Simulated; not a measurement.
# Thickness series of a FeCo/CdF2/FeCo junction, part 4 of 9

How fast does the current through FeCo/CdF2/FeCo fall with each added layer? Both electrodes are FeCo B2(001) sqrt2 x sqrt2; the barrier is CdF2 fluorite(001) (Cd and Cd faces). In the first transport cell, after relaxation, the nearest pair of electrode and barrier is Fe–Cd at 2.91 Å, at a slant, at the lower face and Fe–Cd at 2.91 Å, at a slant, at the upper one. All share a net of side 3.882 Å, which strains the lower electrode by -3.4 % and the barrier by +0.0 %, against typed lattice constants near PBE's. The first steps treat the bulk electrodes alone.

PBE DFT, plane waves, PAW files (the session's first sound run).

So far, conductance g0 of the junction (G₀): step 5 (conductance, atomic planes in the barrier 5, gap between …) 0.0121.

The structure was built from a prototype and need not be the compound's stable phase.

## (6) Conductance with antiparallel moments, atomic planes in the barrier 5, gap between the electrodes 9.82 Å

Level of this step: PBE DFT, plane waves, PAW files; ballistic transmission by layer matching between semi-infinite leads.

The upper electrode's moments are reversed. Majority states of one side then meet minority states of the other.

File input.yaml:

```yaml
crystal:
  lattice:
    - [3.882, 0.0, 0.0]
    - [0.0, 3.882, 0.0]
    - [0.0, 0.0, 59.5310738165]
  atoms:
    - { symbol: Fe, position: [0.0, 0.0, 0.1175856498], spin: 2.4 }
    - { symbol: Fe, position: [0.5, 0.5, 0.1175856498], spin: 2.4 }
    - { symbol: Co, position: [0.5, 0.0, 0.1426143217], spin: 1.7 }
    - { symbol: Co, position: [0.0, 0.5, 0.1426143217], spin: 1.7 }
    - { symbol: Fe, position: [0.0, 0.0, 0.1676429936], spin: 2.4 }
    - { symbol: Fe, position: [0.5, 0.5, 0.1676429936], spin: 2.4 }
    - { symbol: Co, position: [0.5, 0.0, 0.1926716655], spin: 1.7 }
    - { symbol: Co, position: [0.0, 0.5, 0.1926716655], spin: 1.7 }
    - { symbol: Fe, position: [0.0, 0.0, 0.2177003374], spin: 2.4 }
    - { symbol: Fe, position: [0.5, 0.5, 0.2177003374], spin: 2.4 }
    - { symbol: Co, position: [0.5, 0.0, 0.2427290093], spin: 1.7 }
    - { symbol: Co, position: [0.0, 0.5, 0.2427290093], spin: 1.7 }
    - { symbol: Fe, position: [0.0, 0.0, 0.2677576812], spin: 2.4 }
    - { symbol: Fe, position: [0.5, 0.5, 0.2677576812], spin: 2.4 }
    - { symbol: Co, position: [0.5, 0.0, 0.292786353], spin: 1.7 }
    - { symbol: Co, position: [0.0, 0.5, 0.292786353], spin: 1.7 }
    - { symbol: Fe, position: [0.0, 0.0, 0.3178150249], spin: 2.4 }
    - { symbol: Fe, position: [0.5, 0.5, 0.3178150249], spin: 2.4 }
    - { symbol: Co, position: [0.5, 0.0, 0.3428436968], spin: 1.7 }
    - { symbol: Co, position: [0.0, 0.5, 0.3428436968], spin: 1.7 }
    - { symbol: Fe, position: [0.0, 0.0, 0.3678723687], spin: 2.4 }
    - { symbol: Fe, position: [0.5, 0.5, 0.3678723687], spin: 2.4 }
    - { symbol: Co, position: [0.5, 0.0, 0.3929010406], spin: 1.7 }
    - { symbol: Co, position: [0.0, 0.5, 0.3929010406], spin: 1.7 }
    - { symbol: Fe, position: [0.0, 0.0, 0.4175310668], spin: 2.4 }
    - { symbol: Fe, position: [0.5, 0.5, 0.4175310668], spin: 2.4 }
    - { symbol: Cd, position: [0.5, 0.0, 0.4539846326] }
    - { symbol: F, position: [0.0, 0.0, 0.4768884092] }
    - { symbol: F, position: [0.5, 0.5, 0.4768884092] }
    - { symbol: Cd, position: [0.0, 0.5, 0.4999999966] }
    - { symbol: F, position: [0.5, 0.5, 0.5231115808] }
    - { symbol: F, position: [0.0, 0.0, 0.5231115808] }
    - { symbol: Cd, position: [0.5, 0.0, 0.5460153609] }
    - { symbol: Fe, position: [0.0, 0.0, 0.5824689357], spin: -2.4 }
    - { symbol: Fe, position: [0.5, 0.5, 0.5824689357], spin: -2.4 }
    - { symbol: Co, position: [0.5, 0.0, 0.6070989594], spin: -1.7 }
    - { symbol: Co, position: [0.0, 0.5, 0.6070989594], spin: -1.7 }
    - { symbol: Fe, position: [0.0, 0.0, 0.6321276313], spin: -2.4 }
    - { symbol: Fe, position: [0.5, 0.5, 0.6321276313], spin: -2.4 }
    - { symbol: Co, position: [0.5, 0.0, 0.6571563032], spin: -1.7 }
    - { symbol: Co, position: [0.0, 0.5, 0.6571563032], spin: -1.7 }
    - { symbol: Fe, position: [0.0, 0.0, 0.6821849751], spin: -2.4 }
    - { symbol: Fe, position: [0.5, 0.5, 0.6821849751], spin: -2.4 }
    - { symbol: Co, position: [0.5, 0.0, 0.707213647], spin: -1.7 }
    - { symbol: Co, position: [0.0, 0.5, 0.707213647], spin: -1.7 }
    - { symbol: Fe, position: [0.0, 0.0, 0.7322423188], spin: -2.4 }
    - { symbol: Fe, position: [0.5, 0.5, 0.7322423188], spin: -2.4 }
    - { symbol: Co, position: [0.5, 0.0, 0.7572709907], spin: -1.7 }
    - { symbol: Co, position: [0.0, 0.5, 0.7572709907], spin: -1.7 }
    - { symbol: Fe, position: [0.0, 0.0, 0.7822996626], spin: -2.4 }
    - { symbol: Fe, position: [0.5, 0.5, 0.7822996626], spin: -2.4 }
    - { symbol: Co, position: [0.5, 0.0, 0.8073283345], spin: -1.7 }
    - { symbol: Co, position: [0.0, 0.5, 0.8073283345], spin: -1.7 }
    - { symbol: Fe, position: [0.0, 0.0, 0.8323570064], spin: -2.4 }
    - { symbol: Fe, position: [0.5, 0.5, 0.8323570064], spin: -2.4 }
    - { symbol: Co, position: [0.5, 0.0, 0.8573856783], spin: -1.7 }
    - { symbol: Co, position: [0.0, 0.5, 0.8573856783], spin: -1.7 }
    - { symbol: Fe, position: [0.0, 0.0, 0.8824143502], spin: -2.4 }
    - { symbol: Fe, position: [0.5, 0.5, 0.8824143502], spin: -2.4 }
magnetization:
  spin_polarized: true
kpoints:
  mp_grid: { grid: [8, 8, 1] }
scf:
  occupations: { method: fermi_dirac, width: 0.1 }
  max_iter: 150
hamiltonian:
  xc: pbe
output:
  transmission:
    kmesh: [18, 18]
    e_range: [-0.26, 0.27]
    de: 0.0375
    leads: [[10, 14], [45, 49]]
```

Command:

```console
> dft run input.yaml --threads 8 --pin off --max-ram 40960MiB --backend cuda --events-out ev --progress --plain --runs-dir out
```

Numbers of over 12 decimals in the logs are rounded to 6 here.

The program printed:

```text
[...]
Crystal: 59 atoms, lattice volume = 897.129 Å³
Basis set: ecut = 420 eV, 17703 PW (Γ)
Bands: 632, of which v1, the nominal top of the filled ones, is band 472 counted from 1 (471 counted from 0)
Symmetry: 8 space group operations
[...]
k-points: 15 of 64
[...]
Starting moments: Σ|m| = 108 μB on 52 of 59 sites
Starting magnetic order: antiferromagnet; an inversion exchanges its spin sublattices: spin-degenerate at every k-point
[...]
SCF iter   1: F=—  HF=-276467.705708 eV  |F-HF|=—  |Δ(HF+E_count)|=         —  Δρ=7.51e-2 (↑7.51e-2 ↓7.51e-2)  dr2=1.83e2  dr2_m=2.94e1  M=0.000 μB ∫|m|=123.178 μB  β_m=0.30  ethr=3.10e-3  ⟨swp⟩=6.5  Hψ=78060  notcnv=0  defer=1495
[...]
SCF iter   6: F=—  HF=-276475.135088 eV  |F-HF|=—  |Δ(HF+E_count)|=   2.00e-1  Δρ=2.13e-3 (↑2.13e-3 ↓2.13e-3)  dr2=1.64e-1  dr2_m=1.68e-2  M=-0.000 μB ∫|m|=125.389 μB  β_m=0.71  ethr=5.91e-5  ⟨swp⟩=2.0  Hψ=29020  notcnv=0  defer=2274
[...]
SCF 1 converged in 17 iterations: F = -276475.234074 eV  dr2 = 4.05e-8
[...]
SCF converged after 17 iterations
[...]
--- Transmission ---
  basis      : 137 plane waves across, 47 finite elements along
  points     : 55, standing for a mesh of 18 x 18
  on the GPU : 55 up, 55 down of these points
[...]
filled         : 47.3 meV under the level at which it is neutral
    channels       : 1.929012e0 up, 1.515432e0 down
[...]
slowest decay  : 0.0801 /Å at (0.3333, 0.2222)
[...]
filled         : 46.4 meV under the level at which it is neutral
    channels       : 1.515432e0 up, 1.929012e0 down
[...]
slowest decay  : 0.0762 /Å at (0.3333, 0.2222)
  junction   : crystal 0 to crystal 1, 15.89 to 43.54 Å
    transmission   : 2.231716e-3 up, 2.243379e-3 down
[...]
resistance     : 5.7322e-1 Ω µm² beyond half of each lead's own
```

Run time: 2.1 min. Hardware: 1 × NVIDIA GB200 with 8 threads of Arm Neoverse V2, shared host; peak memory 3 GiB.

Numbers from this step:

| Item | Value |
| --- | --- |
| free energy | -276475.2341 eV |
| transmission at the Fermi level, spin up | 0.002232 |
| transmission at the Fermi level, spin down | 0.002243 |
| junction conductance | 1.74e12 S/m² |
| error estimates by source, in the log's order | 6, 19, 30.6, 41.4, 45.2 % |
| resistance-area product beyond the leads | 0.5732 Ω um² |

Each spin. Table of transmission, zone mean by energy, zero at the Fermi level:

| energy (eV) | transmission, up | transmission, down |
| --- | --- | --- |
| -0.260 | 4.2e-4 | 4.2e-4 |
| -0.223 | 7.5e-4 | 7.4e-4 |
| -0.185 | 6.4e-4 | 6.3e-4 |
| -0.147 | 9.0e-4 | 8.9e-4 |
| -0.110 | 0.00110 | 0.00110 |
| -0.072 | 0.00132 | 0.00131 |
| -0.035 | 0.00208 | 0.00210 |
| 0.003 | 0.00223 | 0.00224 |
| 0.040 | 0.00385 | 0.00384 |
| 0.077 | 0.00513 | 0.00512 |
| 0.115 | 0.00971 | 0.00946 |
| 0.152 | 0.00714 | 0.00714 |
| 0.190 | 0.0102 | 0.0102 |
| 0.228 | 0.0111 | 0.0104 |
| 0.265 | 0.0107 | 0.0108 |

Each spin. Table of open channels, zone mean by energy, zero at the Fermi level:

| energy (eV) | lower lead, up | upper lead, up | lower lead, down | upper lead, down |
| --- | --- | --- | --- | --- |
| -0.260 | 1.84 | 0.716 | 0.716 | 1.84 |
| -0.223 | 1.85 | 0.728 | 0.728 | 1.85 |
| -0.185 | 1.87 | 0.790 | 0.790 | 1.87 |
| -0.147 | 1.89 | 0.910 | 0.910 | 1.89 |
| -0.110 | 1.88 | 0.935 | 0.935 | 1.88 |
| -0.072 | 1.94 | 1.16 | 1.16 | 1.94 |
| -0.035 | 1.88 | 1.32 | 1.33 | 1.88 |
| 0.003 | 1.93 | 1.51 | 1.51 | 1.93 |
| 0.040 | 1.98 | 1.68 | 1.68 | 1.98 |
| 0.077 | 1.98 | 2.00 | 2.00 | 1.98 |
| 0.115 | 1.99 | 2.23 | 2.21 | 1.99 |
| 0.152 | 2.05 | 2.43 | 2.43 | 2.05 |
| 0.190 | 2.06 | 2.45 | 2.45 | 2.06 |
| 0.228 | 2.05 | 2.90 | 2.90 | 2.05 |
| 0.265 | 2.08 | 3.03 | 3.05 | 2.08 |

Transmission over k1 and k2. At 0.0025 eV from the Fermi level, spin up.

Ten even steps from '_' (0.00 × 1e-2) to '@' (1.74 × 1e-2):
```
____________________________________
______....__________________....____
____..::..__________________..::..__
____....::::__..______..__::::....__
________::++##--______--##++::______
__________##++--..__..--++##________
________..----@@++__++@@----..______
____________..++**__**++..__________
____________________________________
____________..++**__**++..__________
________..----@@++__++@@----..______
__________##++--..__..--++##________
________::++##--______--##++::______
____....::::__..______..__::::....__
____..::..__________________..::..__
______....__________________....____
____________________________________
____________________________________
```
Columns: k1 (b1) from -0.5 to 0.444; rows upwards: k2 (b2) from -0.5 to 0.444.

Transmission over k1 and k2. At 0.0025 eV from the Fermi level, spin dn.

Ten even steps from '0' (0.00 × 1e-2) to '9' (1.79 × 1e-2):
```
000000000000000000
000110000000001100
001210000000001210
001122010001022110
000024620002642000
000006531013560000
000012395059321000
000000156065100000
000000000000000000
000000156065100000
000012395059321000
000006531013560000
000024620002642000
001122010001022110
001210000000001210
000110000000001100
000000000000000000
000000000000000000
```
Columns: k1 (b1) from -0.5 to 0.444; rows upwards: k2 (b2) from -0.5 to 0.444.

G = 1.7e12 S/m² (1/G = 0.574 Ω µm²), 0.28 times the parallel value. The largest error estimate is 45 %, from the leads' distance from neutrality. In the worse lead the potential repeats within 8 meV, which the program lets pass, though it still puts 41 % of error on the junction's conductance through them. The magnetoresistance is (6.2e12 − 1.7e12) / 1.7e12 = 260 %, on conductances with error estimates of 20 and 45 %. Julliere's model, TMR = 2P² / (1 − P²) for like electrodes, would need P = √(TMR / (2 + TMR)) = 0.75.

(Continued in part 5 of 9.)

[Logs are printed without paths, hosts, clocks, repeated set-up lines and the standing remarks that a program may print on its own settings, such as how far it seeks lower states.]

[Hosts, paths, dates, database ids (printed as entryN), source tags and the programs' standing remarks are cut or masked in the printed files.]
